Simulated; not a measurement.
Related calculations, starting from ZnIF (1T monolayer (Janus)).

The cell holds 3 atoms: 1 Zn, 1 F and 1 I. Cell: a = 3.754 Å, b = 3.754 Å, c = 28.200 Å, α = 90.0°, β = 90.0°, γ = 120.0°. Vacuum lies along c.

```xyz
3
Lattice="3.7536 0.0000 0.0000 -1.8768 3.2507 0.0000 0.0000 0.0000 28.2000" Properties=species:S:1:pos:R:3
Zn    0.0000    0.0000   14.5360
F     0.0000    2.1671   15.3525
I     1.8768    1.0836   12.8475
```

The structure was relaxed with PBE. The runs that relaxed it are not among those shown. Spin-orbit coupling is left out unless a run names it. PAW set soft_2, made with PBE.

G0W0 on PBE, 6×6×1 mesh, default PAW files, bands and screening cutoff raised together. Program: an electronic-structure code.

| run | 1000 / bands | G0W0 gap (eV) |
| --- | --- | --- |
| 858 bands, 105 eV | 1.166 | 3.383 |
| 475 bands, 70 eV | 2.105 | 3.324 |
| 93 bands, 21 eV | 10.75 | 3.183 |

Question: Fit the values against 1000 / bands by a straight line and predict the withheld run, 230 bands, 42 eV (1000 / bands = 4.348). How good is the prediction?

Least squares: the means are x = 4.674 and y = 3.297 eV; Σ(x − x̄)(y − ȳ) = -1.061 and Σ(x − x̄)² = 55.86, so the slope is -0.019.

G0W0: 3.385 −0.01900 x eV, with an r.m.s. residual of 0.017 eV. It predicts 3.303 eV; the run gave 3.228 eV, a miss of −0.075 eV, 38 % of the range of the series. The form is too simple for this series.

With all rows in place the slope between neighbours lies between -0.06274 and -0.006938, so the series is no line and its intercept is not to be trusted; the two rows nearest to it give 3.456 eV.

Limits: not at the basis limit; coarse mesh for a sheet; d shell near the gap, gap tends to lie low; no spin-orbit coupling.

[Paths, hosts, dates, memory and timing lines, banners, echoed tables and standing remarks are left out of the program output.]

Measured cost of this study's runs, whether or not they are used above (G0W0, PBE, ZnIF, 3 atoms, k-mesh 6×6×1, cutoff 420 eV, contour deformation), all on 4 threads of Arm Neoverse V1, shared host:

| empty bands | screening cutoff | wall time |
| --- | --- | --- |
| 457 | 70 eV | 5 min |
| 212 | 42 eV | 63 s |
| 75 | 21 eV | 20 s |
| 840 | 105 eV | 20 min |

[Logs are printed without paths, hosts, clocks, repeated set-up lines and the standing remarks that a program may print on its own settings, such as how far it seeks lower states.]

[Runs of the session that timed out or met a known fault of the program may be left out.]

[Cells called generated may have been cut or substituted from an entry of the Crystallography Open Database or the Materials Project.]

[Hosts, paths, dates, database ids (printed as entryN), source tags and the programs' standing remarks are cut or masked in the printed files.]
